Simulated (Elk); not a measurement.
# Magnetic state of ThCo from several starts

A self-consistent run ends on one state, which hangs on the start. Several orders of ThCo are started in Elk and their energies compared.

Program: Elk 11.2.3 (patched build). Level of theory: LDA (Perdew-Wang); all-electron APW+lo, Dirac cores, scalar-relativistic bands. Results are calculated unless marked as measured.

**1. Set-up**

It takes space group Cmcm (No. 63, orthorhombic). Conventional cell: a = 3.740 Å, b = 10.880 Å, c = 4.160 Å, α = 90.00°, β = 90.00°, γ = 90.00°. Nearest to Th lie 7 Co at 2.85 to 3.05 Å. Co has 2 Co at 2.77 Å and 7 Th at 2.85 to 3.05 Å nearest. Farther neighbours are not listed.

**2. Order 1, typed as ferro ++**

The parallel start comes first: it fits the smallest cell, keeps the most symmetry and shows whether parallel moments form.

The last three numbers of an atom's line are a seed field in its sphere. It points against the wanted moment and shrinks by the factor reducebf each loop.

Contents of elk.in:

```
tasks
  0

xctype
  3

rgkmax
  7.0

nempty
  8

swidth
  0.001

reducebf
  0.7

epsengy
  1e-05

maxscl
  150

lmaxi
  3

spinpol
  .true.

sppath
  './'

avec
  3.53378785305 -10.28011011796 0.00000000000
  3.53378785305 10.28011011796 0.00000000000
  0.00000000000 0.00000000000 7.86126067844

atoms
  2
  'Th.in'
  2
  0.8640000000 0.1360000000 0.2500000000   0.000000 0.000000 0.000000
  0.1360000000 0.8640000000 0.7500000000   0.000000 0.000000 0.000000
  'Co.in'
  2
  0.5840000000 0.4160000000 0.2500000000   0.000000 0.000000 -0.300000
  0.4160000000 0.5840000000 0.7500000000   0.000000 0.000000 -0.300000

ngridk
  6 6 6
```

The run is started by

```console
> OMP_NUM_THREADS=16 elk
```

Numbers of over 12 decimals in the logs are rounded to 6 here.

Output:

```text
Warning(init1): few empty states an atom for a second variation :    8.000000000
 they are its basis, with spin, DFT+U, afieldc (12 by default), in Hartree-Fock and RDMFT; 30 and more for pressures
Info(gndstate): no moment of its own; a second start begins; STATE.OUT holds the state before
Info(gndstate): the second start gave no lower state; one of another order, or behind a
 stronger field, isn't excluded
Warning(gndstate): core states of species 2 leak from the muffin-tin :   0.5854556046E-03

--- INFO.OUT ---
┌─────────────────────────┐
│ Elk code version 11.2.3 │
└─────────────────────────┘

All units are atomic (Hartree, Bohr, etc.)

┌─────────────────────────────────────────────────┐
│ Ground-state run starting from atomic densities │
└─────────────────────────────────────────────────┘

Lattice vectors :
   3.533787853      -10.28011012       0.000000000
   3.533787853       10.28011012       0.000000000
   0.000000000       0.000000000       7.861260678

Reciprocal lattice vectors :
  0.8890156354     -0.3055991247       0.000000000
  0.8890156354      0.3055991247      -0.000000000
  -0.000000000       0.000000000      0.7992592491

Unit cell volume      :    571.1634835
Brillouin zone volume :   0.4342893421

Muffin-tin inner radius fraction :   0.1000000000E-01

Nuclei treated as point charges

Species : 1 (Th)
 parameters loaded from : Th.in
 name : thorium
 nuclear charge    :   -90.00000000
 electronic charge :    90.00000000
 atomic mass :    422979.5809
 muffin-tin radius :    2.968132682
 number of radial points in muffin-tin :    797
 inner part over the whole radius :   0.9938520280E-02
 number on inner part of muffin-tin    :    574
 approximate nuclear radius :   0.1083425633E-03
 number of mesh points to nuclear radius :    303
 atomic positions (lattice), magnetic fields (Cartesian) :
  1 :   0.36400000  0.13600000  0.25000000    0.00000000  0.00000000  0.00000000
  2 :  -0.36400000 -0.13600000 -0.25000000    0.00000000  0.00000000  0.00000000

Species : 2 (Co)
 parameters loaded from : Co.in
 name : cobalt
 nuclear charge    :   -27.00000000
 electronic charge :    27.00000000
 atomic mass :    107428.6517
 muffin-tin radius :    2.374506145
 number of radial points in muffin-tin :    497
 inner part over the whole radius :   0.9717942631E-02
 number on inner part of muffin-tin    :    350
 approximate nuclear radius :   0.7243775530E-04
 number of mesh points to nuclear radius :    167
 atomic positions (lattice), magnetic fields (Cartesian) :
  1 :   0.08400000  0.41600000  0.25000000    0.00000000  0.00000000 -0.30000000
  2 :  -0.08400000 -0.41600000 -0.25000000    0.00000000  0.00000000 -0.30000000

Total number of atoms per unit cell :    4
Total muffin-tin volume :    331.2228798
 ratio of muffin-tin to unit cell volume :   0.5799090617

Spin treatment :
 spin-polarised
 global magnetic field (Cartesian) :    0.000000000       0.000000000       0.000000000
 collinear magnetisation in z-direction

Number of Bravais lattice symmetries :    8
Number of crystal symmetries         :    8
Crystal has inversion symmetry
Real symmetric eigensolver will be used

k-point grid :      6     6     6
k-point offset :    0.000000000       0.000000000       0.000000000
k-point set is reduced with full crystal symmetry group
Total number of k-points :       52

Muffin-tin radius times maximum |G+k| :    7.000000000
 using average radius
Maximum |G+k| for APW functions       :    2.620427930
Maximum (1/2)|G+k|²                   :    3.433321267
Maximum |G| for potential and density :    12.00000000
Constant for pseudocharge density :    9
 order of it for each species :   16  16
 order of it for pair densities of each species (exact exchange by exxq0 0: 16) :   12   6
Radial integration step length :    1

G-vector grid sizes :     42    42    32
Number of G-vectors :    16681

Maximum angular momentum used for
 APW functions            :    8
 outer part of muffin-tin :    6
 inner part of muffin-tin :    3

Total nuclear charge    :   -234.0000000
Total core charge       :    160.0000000
Total valence charge    :    74.00000000
Total excess charge     :    0.000000000
Total electronic charge :    234.0000000

Effective Wigner radius, rₛ :   0.8352541760

Number of empty states         :     32
Total number of valence states :    140
Total number of core states    :    160

Third-order local-orbitals added for an l without core states : T
Total number of local-orbitals :     80

Exchange-correlation functional :      3     0     0
 Perdew-Wang/Ceperley-Alder, Phys. Rev. B 45, 13244 (1992)
 gradient requirement :    0
 local density approximation (LDA)

Smearing type :    3
 Fermi-Dirac
Smearing width :   0.1000000000E-02
Effective electronic temperature (K) :    315.7750248

Mixing type :    3
 Broyden mixing, J. Phys. A: Math. Gen. 17, L317 (1984)

Kohn-Sham potential initialised from atomic data

┌──────────────────────────────┐
│ Self-consistent loop started │
└──────────────────────────────┘

┌─────────────────┐
│ Loop number : 1 │
└─────────────────┘

Energies :
 Fermi                       :     0.208594
 sum of occupied eigenvalues :     -34998.179545303
 electron kinetic            :      67139.635994869
 core electron kinetic       :      66230.101522075
 Coulomb                     :     -121959.72049050
 Coulomb potential           :     -100765.02758644
 nuclear-nuclear             :     -4398.8160615544
 electron-nuclear            :     -134443.85784774
 Hartree                     :      16882.953418792
 Madelung                    :     -71577.206697284
 xc potential                :     -1372.7075342818
 xc effective B-field        :    -0.20214634630158E-01
 external B-field            :      0.000000
 exchange                    :     -984.91565025924
 correlation                 :     -23.812533716357
 electron entropic           :    -0.20575317073579E-03
 total energy                :     -55828.812885362
 (external B-field energy excluded from total)

Density of states at Fermi energy :    63.03925857
 (states/Hartree/unit cell)

Estimated indirect band gap :   0.1790541832E-03
 from k-point 22 to k-point 45
Estimated direct band gap   :   0.5585506180E-02
 at k-point 7

Charges :
 core                        :    160.0000000
 valence                     :    74.00000000
 interstitial                :    5.230455356
 muffin-tins (core leakage)
  species : 1 (Th)
   atom 1                    :    87.08320834     ( -0.1666582378E-05)
   atom 2                    :    87.08320834     ( -0.1666582378E-05)
  species : 2 (Co)
   atom 1                    :    27.30156398     (  0.5766050886E-03)
   atom 2                    :    27.30156398     (  0.5766050886E-03)
 total in muffin-tins        :    228.7695446
 total calculated charge     :    233.9963984
 total charge                :    234.0000000
 error                       :   0.3601622947E-02

Moments :
 interstitial                :  -0.2030699707
 muffin-tins
  species : 1 (Th)
   atom 1                    :  -0.1363125636
   atom 2                    :  -0.1363125636
  species : 2 (Co)
   atom 1                    :   0.6929010489
   atom 2                    :   0.6929010489
 total in muffin-tins        :    1.113176971
 total moment                :   0.9101069998

┌─────────────────┐
│ Loop number : 2 │
└─────────────────┘

Energies :
 Fermi                       :     0.211292
 sum of occupied eigenvalues :     -34997.873405356
 electron kinetic            :      67138.415309667
 core electron kinetic       :      66230.135818759
 Coulomb                     :     -121958.69273267
 Coulomb potential           :     -100765.56245216
 nuclear-nuclear             :     -4398.8160615544
 electron-nuclear            :     -134441.26755774
 Hartree                     :      16881.390886618
 Madelung                    :     -71575.911506592
 xc potential                :     -1370.6424732272
 xc effective B-field        :    -0.22550630024903E-01
 external B-field            :      0.000000
 exchange                    :     -984.75041808811
 correlation                 :     -23.806922315088
 electron entropic           :    -0.21306408003105E-03
 total energy                :     -55828.834976473
 (external B-field energy excluded from total)

Density of states at Fermi energy :    64.14823533
 (states/Hartree/unit cell)

Estimated indirect band gap :   0.3925147585E-03
 from k-point 45 to k-point 22
Estimated direct band gap   :   0.4642492690E-02
 at k-point 7

Charges :
 core                        :    160.0000000
 valence                     :    74.00000000
 interstitial                :    5.306789777
 muffin-tins (core leakage)
  species : 1 (Th)
   atom 1                    :    87.12743979     ( -0.1670964451E-05)
   atom 2                    :    87.12743979     ( -0.1670964451E-05)
  species : 2 (Co)
   atom 1                    :    27.21916532     (  0.5803862983E-03)
   atom 2                    :    27.21916532     (  0.5803862983E-03)
 total in muffin-tins        :    228.6932102
 total calculated charge     :    233.9963998
 total charge                :    234.0000000
 error                       :   0.3600212977E-02

Moments :
 interstitial                :  -0.2221374831
 muffin-tins
  species : 1 (Th)
   atom 1                    :  -0.1486000103
   atom 2                    :  -0.1486000103
  species : 2 (Co)
   atom 1                    :   0.7323872788
   atom 2                    :   0.7323872788
 total in muffin-tins        :    1.167574537
 total moment                :   0.9454370538

RMS change in Kohn-Sham potential (target) :   0.4455571278     (  0.1000000000E-05)
Absolute change in total energy (target)   :   0.2209111120E-01 (  0.1000000000E-04)

[... loops 3 to 42 left out ...]

┌──────────────────┐
│ Loop number : 43 │
└──────────────────┘

Energies :
 Fermi                       :     0.388364
 sum of occupied eigenvalues :     -34971.932278813
 electron kinetic            :      67135.046721700
 core electron kinetic       :      66234.415338125
 Coulomb                     :     -121956.38945457
 Coulomb potential           :     -100769.89841707
 nuclear-nuclear             :     -4398.8160615544
 electron-nuclear            :     -134432.21579734
 Hartree                     :      16874.642404329
 Madelung                    :     -71571.440246035
 xc potential                :     -1337.0805834474
 xc effective B-field        :    -0.27900223298022E-10
 external B-field            :      0.000000
 exchange                    :     -983.40425186174
 correlation                 :     -23.760617268543
 electron entropic           :    -0.36205503581111E-03
 total energy                :     -55828.507964053
 (external B-field energy excluded from total)

Density of states at Fermi energy :    112.5952866
 (states/Hartree/unit cell)

Estimated indirect band gap :   0.1086568495E-02
 from k-point 23 to k-point 17
Estimated direct band gap   :   0.4204480907E-02
 at k-point 31

Charges :
 core                        :    160.0000000
 valence                     :    74.00000000
 interstitial                :    6.130146033
 muffin-tins (core leakage)
  species : 1 (Th)
   atom 1                    :    87.64474297     ( -0.1844688299E-05)
   atom 2                    :    87.64474297     ( -0.1844688299E-05)
  species : 2 (Co)
   atom 1                    :    26.29018401     (  0.5854556037E-03)
   atom 2                    :    26.29018401     (  0.5854556037E-03)
 total in muffin-tins        :    227.8698540
 total calculated charge     :    233.9965409
 total charge                :    234.0000000
 error                       :   0.3459077018E-02

Moments :
 interstitial                :  -0.2629856871E-05
 muffin-tins
  species : 1 (Th)
   atom 1                    :  -0.3038758531E-05
   atom 2                    :  -0.3038758531E-05
  species : 2 (Co)
   atom 1                    :   0.2755070101E-04
   atom 2                    :   0.2755070101E-04
 total in muffin-tins        :   0.4902388497E-04
 total moment                :   0.4639402810E-04

RMS change in Kohn-Sham potential (target) :   0.1177379032E-06 (  0.1000000000E-05)
Absolute change in total energy (target)   :   0.2488195605E-05 (  0.1000000000E-04)

Convergence targets achieved

┌──────────────────┐
│ Loop number : 44 │
└──────────────────┘

Energies :
 Fermi                       :     0.388364
 sum of occupied eigenvalues :     -34971.932278830
 electron kinetic            :      67135.046721714
 core electron kinetic       :      66234.415338094
 Coulomb                     :     -121956.38945460
 Coulomb potential           :     -100769.89841703
 nuclear-nuclear             :     -4398.8160615544
 electron-nuclear            :     -134432.21579745
 Hartree                     :      16874.642404403
 Madelung                    :     -71571.440246090
 xc potential                :     -1337.0805835161
 xc effective B-field        :    -0.27712942615237E-10
 external B-field            :      0.000000
 exchange                    :     -983.40425186951
 correlation                 :     -23.760617268797
 electron entropic           :    -0.36205503532687E-03
 total energy                :     -55828.507964083
 (external B-field energy excluded from total)

Density of states at Fermi energy :    112.5952865
 (states/Hartree/unit cell)

Estimated indirect band gap :   0.1086572183E-02
 from k-point 23 to k-point 17
Estimated direct band gap   :   0.4204483780E-02
 at k-point 31

Charges :
 core                        :    160.0000000
 valence                     :    74.00000000
 interstitial                :    6.130146029
 muffin-tins (core leakage)
  species : 1 (Th)
   atom 1                    :    87.64474297     ( -0.1844687361E-05)
   atom 2                    :    87.64474297     ( -0.1844687361E-05)
  species : 2 (Co)
   atom 1                    :    26.29018402     (  0.5854556046E-03)
   atom 2                    :    26.29018402     (  0.5854556046E-03)
 total in muffin-tins        :    227.8698540
 total calculated charge     :    233.9965409
 total charge                :    234.0000000
 error                       :   0.3459077021E-02

Moments :
 interstitial                :  -0.2635736490E-05
 muffin-tins
  species : 1 (Th)
   atom 1                    :  -0.3034527407E-05
   atom 2                    :  -0.3034527407E-05
  species : 2 (Co)
   atom 1                    :   0.2745494650E-04
   atom 2                    :   0.2745494650E-04
 total in muffin-tins        :   0.4884083818E-04
 total moment                :   0.4620510169E-04

┌──────────────────────────────┐
│ Self-consistent loop stopped │
└──────────────────────────────┘

Warning : core states of species 2 leak from the muffin-tin :   0.5854556046E-03

Wrote STATE.OUT
```

Run time: 5.3 min. Hardware: 16 threads of Arm Neoverse N1, shared host; peak memory 1.4 GiB.

The moments died away, and this build then starts once more from a stronger push, within the same count of loops. That gave no lower state.

The spin moment in the muffin-tin sphere vanishes on all atoms.

Read from the output:

- final state: non-magnetic

After 44 cycles the seed has died away: no moment is left.

(Continued in part 2 of 2.)

[Logs and program files are shortened in this print: banners, set-up blocks, solver, clock and traceback lines can be left out without a mark of their own.]

[Logs are printed without paths, hosts, clocks, repeated set-up lines and the standing remarks that a program may print on its own settings, such as how far it seeks lower states.]

[Hosts, paths, dates, database ids (printed as entryN), source tags and the programs' standing remarks are cut or masked in the printed files.]

[Where a cell is said to come from a database of computed structures, the database is the Materials Project.]
